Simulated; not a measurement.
# Binding across the interface in twisted 1T-ZrS2 monolayer on bilayer, 38.21° (63 atoms), part 2 of 3

How much energy holds the two parts of twisted 1T-ZrS2 monolayer on bilayer, 38.21° (63 atoms) together, how does it fall off with distance, and how much does it hang on the functional?

Kohn-Sham DFT, r2SCAN+D3(BJ), PAW (set soft_2), plane waves.

So far. Step 2 (Single point at the start): The r.m.s. force at the start is 0.13 eV/Å. Step 3 (Relaxation): The relaxation converged after 3 steps, 0.143 eV below its start, with a largest force component of 0.047 eV/Å.

## (4) Single point at the relaxed geometry

One more single point at the end of the walk gives the fuller output and checks the residual forces.

The input, input.yaml:

```yaml
crystal:
  lattice:
    - [9.6834, 0.0, 0.0]
    - [-4.8417, 8.38607, 0.0]
    - [0.0, 0.0, 27.09]
  atoms:
    - { symbol: Zr, position: [0.9996, 0.99975, 0.27611] }
    - { symbol: S, position: [0.19008, 0.23806, 0.32941] }
    - { symbol: S, position: [0.23775, 0.04769, 0.2225] }
    - { symbol: Zr, position: [0.14263, 0.42857, 0.27599] }
    - { symbol: S, position: [0.33288, 0.66663, 0.32932] }
    - { symbol: S, position: [0.38055, 0.47599, 0.22248] }
    [... 51 atom lines left out ...]
    - { symbol: Zr, position: [0.99995, 9.0e-05, 0.7239] }
    - { symbol: S, position: [0.76222, 0.80991, 0.77768] }
    - { symbol: S, position: [0.80881, 0.04726, 0.67081] }
    - { symbol: Zr, position: [0.14279, 0.71407, 0.72395] }
    - { symbol: S, position: [0.90536, 0.52417, 0.77779] }
    - { symbol: S, position: [0.95233, 0.76143, 0.67069] }
kpoints:
  mp_grid: { grid: [3, 3, 1] }
hamiltonian:
  xc: r2scan
  dispersion: d3bj
scf:
  occupations: { method: gaussian, width: 0.05 }
output:
  forces: true
  populations: intrinsic
  dos:
    method: { smearing: { sigma: 0.1 } }
    de: 0.1
    projected:
      site_lists:
        S: [S]
        Zr: [Zr]
        layer_1: [0, 1, 2, 3, 4, 5, 6, 7, 8, 9, 10, 11, 12, 13, 14, 15, 16, 17, 18, 19, 20]
        layer_2: [21, 22, 23, 24, 25, 26, 27, 28, 29, 30, 31, 32, 33, 34, 35, 36, 37, 38, 39, 40, 41]
        layer_3: [42, 43, 44, 45, 46, 47, 48, 49, 50, 51, 52, 53, 54, 55, 56, 57, 58, 59, 60, 61, 62]
  eigenvalues: true
  write_density: true
  write_potential: true
  volumetric_format: npy
  elf: true
```

Run with:

```console
> dft run input.yaml --threads 16 --pin off --max-ram 31232MiB --backend cpu --events-out ev --progress --plain --runs-dir out
```

The program printed:

```text
[...]
Crystal: 63 atoms, lattice volume = 2199.862 Å³
Basis set: ecut = 500 eV, 55929 PW (Γ), exchange–correlation on 288×288×800 points (64 copies of the dense FFT grid, shifted against one another)
Bands: 315, of which v1, the nominal top of the filled ones, is band 252 counted from 1 (251 counted from 0)
Symmetry: 1 space group operations
[...]
k-points: 5 of 9 (time reversal used)
[...]
SCF iter   1: F=—  HF=-126260.441149 eV  |F-HF|=—  |Δ(HF+E_count)|=         —  Δρ=6.13e-3  dr2=1.81e0  dr2_τ=7.56e-1  ethr=1.77e-3  ⟨swp⟩=7.0  Hψ=6758  notcnv=0  defer=42
[...]
SCF iter  10: F=-126260.875952 eV  HF=-126260.875952 eV  |F-HF|=5.24e-10  |Δ(HF+E_count)|=   5.10e-8  Δρ=4.82e-7  dr2=1.53e-8  dr2_τ=4.82e-10  ethr=1.98e-11  ⟨swp⟩=18.6  Hψ=13176  notcnv=0
SCF 1 converged in 10 iterations: F = -126260.875952 eV  dr2 = 1.53e-8
[...]
WARN: The output density's exchange-correlation potential varies sharply where the density is thin. Do not read a vacuum level from v_tot or v_xc, or from such a field of the output density. On a cell that repeats whose density bears no net charge and no dipole along the vacuum's axis use v_es (v_loc + v_h of the components); [...]
SCF converged after 10 iterations
Free energy (F): -126260.875952 eV
[...]
Internal energy: -126260.875952 eV  (E = F + TS)
E sigma→0 (E₀):  -126260.875952 eV
Fermi energy:    2.731133 eV
[...]
--- Forces (eV/Å), atoms counted from 1 ---
  atom   1  Zr    -0.00091695     0.00273250    -0.02162800
  atom   2  S      0.00005272    -0.00245844     0.00256376
  atom   3  S     -0.00658706    -0.00341490     0.01539410
  atom   4  Zr    -0.00352871    -0.00228093    -0.01841000
  atom   5  S      0.00560116     0.00294578     0.00100551
  atom   6  S     -0.00162686    -0.00271944     0.01457436
  atom   7  Zr     0.00105219     0.00359332    -0.01253462
  atom   8  S      0.00575725    -0.00663358     0.00732277
  atom   9  S      0.00113677    -0.00392074     0.01654937
  atom  10  Zr    -0.00119925     0.00534438    -0.01846742
  atom  11  S      0.01147121    -0.01147026     0.00201278
  atom  12  S      0.00129635     0.01266422     0.02098833
  atom  13  Zr    -0.00292787     0.00950578    -0.01671091
  atom  14  S      0.00705049     0.00228463     0.00794724
[...]
atom  62  S      0.00337579     0.00043980    -0.00711606
  atom  63  S      0.00687174     0.00822042    -0.00109377
  max |Σ_I F_I| component: 6.61e-6 eV/Å
--- Band table (eV; the first three rows and the last of 5) ---
[...]
--- intrinsic populations: 63 sites ---
  site symbol       q [e]
     0     Zr     11.1320
     1      S      6.4346
     2      S      6.4327
[...]
62      S      6.4338
  spilling = 0.000000 (of n_electrons = 504.000000)
```

Elapsed: 1.9 min, on 16 threads of AMD EPYC 7R43, shared host; peak memory 19 GiB.

The program notes that the exchange-correlation potential is rough where the density is thin.

The run gave:

| Quantity | Value |
| --- | --- |
| free energy | -126260.8760 eV |
| free energy per atom | -2004.1409 eV/atom |
| SCF cycles | 10 |
| r.m.s. force component | 0.00903 eV/Å |
| longest force | 0.04931 eV/Å |
| Fermi energy | 2.731 eV |
| gap (highest filled to lowest empty level) | 1.448 eV |
| potential in mid-vacuum, over the Fermi level | 6.027 eV |
| potential 4.5 Å over the upper face | 6.026 eV |
| potential 4.5 Å under the lower face | 6.027 eV |

Intrinsic-atomic-orbital charges by element:

```
element  coordination  atoms  mean charge (e)  spread   least    most
      S           all     42           -0.433  0.0021  -0.435  -0.424
     Zr           all     21            0.866  0.0019   0.862   0.868
```

By region:

```
 region  atoms  mean length of the force (eV/Å)  net charge (e)
layer 1     21                            0.016               0
layer 2     21                            0.014               0
layer 3     21                            0.011               0
```

Density of states as counts of states in windows of 1 eV (from the Fermi level), total and the larger projections:

```
from (eV)  to (eV)  total   S p  Zr d  layer 1  layer 2  layer 3   S s
      -18      -14    0.0   0.0   0.0      0.0      0.0      0.0   0.0
      -14      -13   13.9   0.2   0.3      4.5      4.8      4.6   9.5
      -13      -12   70.1   0.5   7.5     23.5     23.1     23.4  58.8
      -12       -6    0.0   0.0   0.0      0.0      0.0      0.0   0.0
       -6       -5    2.3   1.5   0.6      0.7      0.9      0.7   0.0
       -5       -4   49.1  33.3  11.4     15.7     16.9     16.1   1.0
       -4       -3   84.4  58.3  21.9     28.2     27.4     27.9   1.5
       -3       -2   56.2  43.8   9.2     18.6     18.4     18.5   1.5
       -2       -1   54.8  49.0   4.0     18.8     17.1     18.3   0.6
       -1        0    5.1   5.0   0.1      1.2      2.3      1.6   0.0
        0        1    8.0   1.6   5.9      2.4      2.6      2.7   0.1
        1        2   37.8   6.4  29.4     12.3     12.2     12.0   0.3
```

The stored curve holds about 336 of the 504 electrons; the rest, give or take the few that broadening carries across the Fermi level, lie in deeper levels below its range.

The levels nearest the highest filled one (over half full), pooled over k-points and spins:

```
level less the highest filled one (eV)  occupation
                               -0.0613           2
                               -0.0613           2
                               -0.0286           2
                               -0.0284           2
                               -1.0e-4           2
                                     0           2
                                  1.45           0
                                  1.45           0
                                  1.45           0
                                  1.55           0
                                  1.55           0
                                  1.55           0
```

Planar average of the electrostatic potential energy along the normal, with the Fermi level as zero, after a running mean with a triangular window 4 Å wide at its base:

```
height (Å)  potential energy (eV)
       0.0                   6.03
       0.8                   6.03
       1.5                   6.03
       2.3                   6.02
       3.1                   5.95
       3.8                   5.45
       4.6                   3.50
       5.4                  -0.23
       6.1                  -4.12
       6.9                  -7.63
       7.7                  -8.42
       8.5                  -5.75
       9.2                  -2.23
      10.0                   1.32
      10.8                   1.53
      11.5                  -0.95
      12.3                  -5.29
      13.1                  -8.25
      13.8                  -8.28
      14.6                  -5.35
      15.4                  -0.96
      16.1                   1.74
      16.9                   1.85
      17.7                  -1.41
      18.4                  -5.09
      19.2                  -8.15
      20.0                  -8.04
      20.9                  -4.86
      21.5                  -1.06
      22.3                   2.99
      23.2                   5.23
      23.8                   5.91
      24.7                   6.02
      25.5                   6.03
      26.1                   6.03
      27.0                   6.03
```

ELF in the ca plane at fractional y = 0.000, with atoms of Zr and S within 0.2 Å of it. It is the smooth field of the valence electrons, not physical close to the nuclei.

Values, 13 rows by 16 columns, each cell a mean:
```
0.00 0.00 0.00 0.00 0.01 0.05 0.21 0.67 0.41 0.21 0.21 0.82 0.64 0.46 0.07 0.04
0.00 0.00 0.00 0.00 0.01 0.09 0.14 0.20 0.64 0.80 0.21 0.51 0.54 0.41 0.16 0.13
0.00 0.00 0.00 0.00 0.01 0.06 0.12 0.33 0.74 0.78 0.43 0.07 0.22 0.78 0.41 0.11
0.00 0.00 0.00 0.00 0.02 0.13 0.18 0.18 0.76 0.84 0.29 0.32 0.36 0.59 0.28 0.19
0.00 0.00 0.00 0.01 0.27 0.72 0.69 0.13 0.28 0.38 0.06 0.55 0.64 0.18 0.61 0.76
0.00 0.00 0.00 0.03 0.44 0.84 0.83 0.26 0.22 0.24 0.04 0.30 0.41 0.20 0.76 0.85
0.00 0.00 0.00 0.01 0.23 0.65 0.69 0.28 0.70 0.77 0.20 0.07 0.11 0.27 0.48 0.73
0.00 0.00 0.00 0.00 0.01 0.11 0.16 0.13 0.75 0.86 0.25 0.42 0.42 0.54 0.19 0.16
0.00 0.00 0.00 0.01 0.16 0.53 0.53 0.11 0.47 0.63 0.10 0.52 0.59 0.16 0.43 0.59
0.00 0.00 0.00 0.06 0.53 0.85 0.78 0.38 0.09 0.07 0.01 0.18 0.29 0.29 0.76 0.81
0.00 0.00 0.00 0.06 0.56 0.85 0.73 0.44 0.13 0.10 0.01 0.09 0.15 0.28 0.76 0.80
0.00 0.00 0.00 0.01 0.25 0.68 0.61 0.36 0.14 0.10 0.08 0.67 0.73 0.32 0.59 0.68
0.00 0.00 0.00 0.00 0.01 0.10 0.28 0.58 0.42 0.04 0.26 0.79 0.48 0.54 0.10 0.07
```
Columns run along c (16.0 Å, from fractional 0.00 to 0.59 of the cell), rows up along a (9.7 Å). Atoms in or near the plane, at fractional coordinates: Zr at (0.28, 0.00), S at (0.44, 0.00).

Valence density in the ca plane at fractional y = 0.000, with atoms of Zr and S within 0.2 Å of it. It is the smooth field of the valence electrons, not physical close to the nuclei.

Ten steps, logarithmic in the rise over the least value, from '0' (0.0 e/Å³) to '9' (3.9 e/Å³), each cell a mean:
```
36999953210124676765321111000001125899974210
34788754321113567664322221000012334688753211
23345555542112345555543322100123555555432221
22234567664211123468885322100235676643222211
22234677765210112479997421101246777653222110
11234677765210122479997421101246777653221110
22234566654211233467875322100135666543222211
44334455432111234444444443210123455443334432
55443333221001234433334555321011233334455553
66543222110001233333345666421001122233456664
65433333221000122323345666431011233333456664
55433344432100112234455555421123444433345553
43333456653100122346665443210134565543334432
22234566653211233457764322100135666543222221
22334566653111234456654322100134566543322211
44334445432111234444444443210123455444344432
65433333221001233333345565421011233333456654
76542222110000122222346776531001112223567765
77542211110000011122356777642000111223567776
76542222110000112222356777642001122223567775
66543222210001233333345665421001222233456654
45666532210012456554333443210001223466654442
36899852210024677765322221100001124799964321
37999963110125664665321110000000125899984210
```
Columns run along c (16.0 Å, from fractional 0.23 to 0.82 of the cell), rows up along a (9.7 Å). Atoms in or near the plane, at fractional coordinates: Zr at (0.28, 0.00), S at (0.44, 0.00), Zr at (0.72, 0.00).

Between filled and empty levels lie 1.45 eV (on the run's k-points); a semilocal functional tends to put such gaps too low. Mean intrinsic-atomic-orbital charges: S -0.43, Zr +0.87 e. The largest share in the top eV of filled states is S p (92 % of the projected weight), and in the lowest eV of empty states Zr d (79 % of the projected weight). The potential stands 6.75 eV above the highest filled level over the upper face and 6.75 eV under the lower one, a reading of the ionisation potential at this level.

## (5) The lower part alone

The lower part (layer 1 and layer 2) is solved alone, atoms held, in the same cell.

The input, input.yaml:

```yaml
crystal:
  lattice:
    - [9.6834, 0.0, 0.0]
    - [-4.8417, 8.38607, 0.0]
    - [0.0, 0.0, 27.09]
  atoms:
    - { symbol: Zr, position: [0.9996, 0.99975, 0.27611] }
    - { symbol: S, position: [0.19008, 0.23806, 0.32941] }
    - { symbol: S, position: [0.23775, 0.04769, 0.2225] }
    - { symbol: Zr, position: [0.14263, 0.42857, 0.27599] }
    - { symbol: S, position: [0.33288, 0.66663, 0.32932] }
    - { symbol: S, position: [0.38055, 0.47599, 0.22248] }
    [... 30 atom lines left out ...]
    - { symbol: Zr, position: [0.90504, 0.38108, 0.4975] }
    - { symbol: S, position: [0.09485, 0.61903, 0.55127] }
    - { symbol: S, position: [0.1433, 0.4289, 0.44433] }
    - { symbol: Zr, position: [0.04754, 0.80944, 0.49811] }
    - { symbol: S, position: [0.2386, 0.04724, 0.55129] }
    - { symbol: S, position: [0.28537, 0.85672, 0.44449] }
kpoints:
  mp_grid: { grid: [3, 3, 1] }
hamiltonian:
  xc: r2scan
  dispersion: d3bj
scf:
  occupations: { method: gaussian, width: 0.05 }
output:
  forces: true
  eigenvalues: true
  write_density: true
  write_potential: true
  volumetric_format: npy
```

The program printed:

```text
[...]
Crystal: 42 atoms, lattice volume = 2199.862 Å³
Basis set: ecut = 500 eV, 55929 PW (Γ), exchange–correlation on 288×288×800 points (64 copies of the dense FFT grid, shifted against one another)
Bands: 210, of which v1, the nominal top of the filled ones, is band 168 counted from 1 (167 counted from 0)
Symmetry: 1 space group operations
[...]
k-points: 5 of 9 (time reversal used)
[...]
SCF iter   1: F=—  HF=-84173.164391 eV  |F-HF|=—  |Δ(HF+E_count)|=         —  Δρ=4.99e-3  dr2=1.23e0  dr2_τ=5.04e-1  ethr=1.77e-3  ⟨swp⟩=7.0  Hψ=4587  notcnv=0  defer=21
[...]
SCF iter  10: F=-84173.453117 eV  HF=-84173.453117 eV  |F-HF|=2.12e-9  |Δ(HF+E_count)|=   2.90e-8  Δρ=3.98e-7  dr2=7.60e-9  dr2_τ=2.81e-10  ethr=2.98e-11  ⟨swp⟩=10.0  Hψ=7151  notcnv=0
SCF 1 converged in 10 iterations: F = -84173.453117 eV  dr2 = 7.60e-9
[...]
SCF converged after 10 iterations
Free energy (F): -84173.453117 eV
[...]
Internal energy: -84173.453117 eV  (E = F + TS)
E sigma→0 (E₀):  -84173.453117 eV
Fermi energy:    -0.182459 eV
[...]
--- Forces (eV/Å), atoms counted from 1 ---
  atom   1  Zr    -0.00091420     0.00273579    -0.02254557
  atom   2  S      0.00002508    -0.00239788     0.00091831
  atom   3  S     -0.00659986    -0.00346952     0.01541750
  atom   4  Zr    -0.00371834    -0.00267765    -0.01952809
  atom   5  S      0.00560289     0.00294662    -0.00009795
  atom   6  S     -0.00171008    -0.00265099     0.01456299
  atom   7  Zr     0.00080858     0.00395879    -0.01364764
  atom   8  S      0.00573308    -0.00675269     0.00554960
  atom   9  S      0.00112410    -0.00402806     0.01653947
  atom  10  Zr    -0.00116922     0.00533686    -0.01923632
  atom  11  S      0.01137699    -0.01138529     0.00024551
  atom  12  S      0.00129646     0.01266391     0.02099831
  atom  13  Zr    -0.00249291     0.00953374    -0.01782800
  atom  14  S      0.00701105     0.00222848     0.00630680
[...]
atom  41  S     -0.02825796     0.03057145    -0.00235608
  atom  42  S     -0.00614651    -0.01459598    -0.00821787
  max |Σ_I F_I| component: 6.10e-5 eV/Å
--- Band table (eV; the first three rows and the last of 5) ---
[...]
```

Run time: 65 s. Hardware: 16 threads; peak memory 14 GiB; 16 min of CPU time.

## (6) The upper part alone

The upper part (layer 3) is solved alone in the same way.

input.yaml, the sections that differ from step 5:

```yaml
crystal:
  lattice:
    - [9.6834, 0.0, 0.0]
    - [-4.8417, 8.38607, 0.0]
    - [0.0, 0.0, 27.09]
  atoms:
    - { symbol: Zr, position: [0.85716, 0.28552, 0.72456] }
    - { symbol: S, position: [0.61869, 0.09451, 0.77793] }
    - { symbol: S, position: [0.66657, 0.33306, 0.67159] }
    - { symbol: Zr, position: [0.7144, 0.57168, 0.72444] }
    - { symbol: S, position: [0.47586, 0.38121, 0.77783] }
    - { symbol: S, position: [0.5248, 0.61978, 0.6708] }
    [... 9 atom lines left out ...]
    - { symbol: Zr, position: [0.99995, 9.0e-05, 0.7239] }
    - { symbol: S, position: [0.76222, 0.80991, 0.77768] }
    - { symbol: S, position: [0.80881, 0.04726, 0.67081] }
    - { symbol: Zr, position: [0.14279, 0.71407, 0.72395] }
    - { symbol: S, position: [0.90536, 0.52417, 0.77779] }
    - { symbol: S, position: [0.95233, 0.76143, 0.67069] }
# kpoints, hamiltonian, scf, output: as in step 5
```

The program printed:

```text
[...]
Crystal: 21 atoms, lattice volume = 2199.862 Å³
Basis set: ecut = 500 eV, 55929 PW (Γ), exchange–correlation on 288×288×800 points (64 copies of the dense FFT grid, shifted against one another)
Bands: 105, of which v1, the nominal top of the filled ones, is band 84 counted from 1 (83 counted from 0)
Symmetry: 1 space group operations
[...]
k-points: 5 of 9 (time reversal used)
[...]
SCF iter   1: F=—  HF=-42085.834780 eV  |F-HF|=—  |Δ(HF+E_count)|=         —  Δρ=3.43e-3  dr2=6.02e-1  dr2_τ=2.51e-1  ethr=1.77e-3  ⟨swp⟩=7.4  Hψ=2309  notcnv=0  defer=3
[...]
SCF iter   9: F=-42085.983853 eV  HF=-42085.983852 eV  |F-HF|=6.11e-8  |Δ(HF+E_count)|=   3.58e-7  Δρ=7.21e-7  dr2=3.19e-8  dr2_τ=1.65e-9  ethr=5.95e-11  ⟨swp⟩=19.2  Hψ=4569  notcnv=0
SCF 1 converged in 9 iterations: F = -42085.983853 eV  dr2 = 3.19e-8
[...]
SCF converged after 9 iterations
Free energy (F): -42085.983853 eV
[...]
Internal energy: -42085.983853 eV  (E = F + TS)
E sigma→0 (E₀):  -42085.983853 eV
Fermi energy:    -3.045650 eV
[...]
--- Forces (eV/Å), atoms counted from 1 ---
  atom   1  Zr    -0.00789477    -0.00698344     0.02684262
  atom   2  S      0.00069647     0.01320823     0.00178186
  atom   3  S      0.00024469     0.00478856    -0.11721268
  atom   4  Zr     0.00442756    -0.00888524     0.03012962
  atom   5  S      0.00741957     0.00083235     0.00718015
  atom   6  S     -0.02716549    -0.03997421    -0.00569385
  atom   7  Zr     0.00468252     0.00864637     0.02620044
  atom   8  S     -0.00805021    -0.01451618     0.00514183
  atom   9  S     -0.00128627    -0.02182438    -0.00864168
  atom  10  Zr    -0.00390756     0.00013097     0.01035706
  atom  11  S      0.00542347     0.00522225     0.00564178
  atom  12  S      0.04103458    -0.01375380    -0.00423023
  atom  13  Zr     0.01066220     0.00212574     0.00777069
  atom  14  S      0.00448217     0.00608969     0.01194664
[...]
atom  20  S     -0.00326950    -0.00463121     0.00300349
  atom  21  S     -0.02339462     0.00545268    -0.01489527
  max |Σ_I F_I| component: 5.40e-5 eV/Å
--- Band table (eV; the first three rows and the last of 5) ---
[...]
```

Wall time 32 s (16 threads); peak memory 9.5 GiB; 7.8 min of CPU time.

The whole (-126260.876 eV) less the lower (-84173.453 eV) and the upper part (-42085.984 eV) leaves -1.439 eV.

(Continued in part 3 of 3.)

[Logs are printed without paths, hosts, clocks, repeated set-up lines and the standing remarks that a program may print on its own settings, such as how far it seeks lower states.]

[Hosts, paths, dates, database ids (printed as entryN), source tags and the programs' standing remarks are cut or masked in the printed files.]
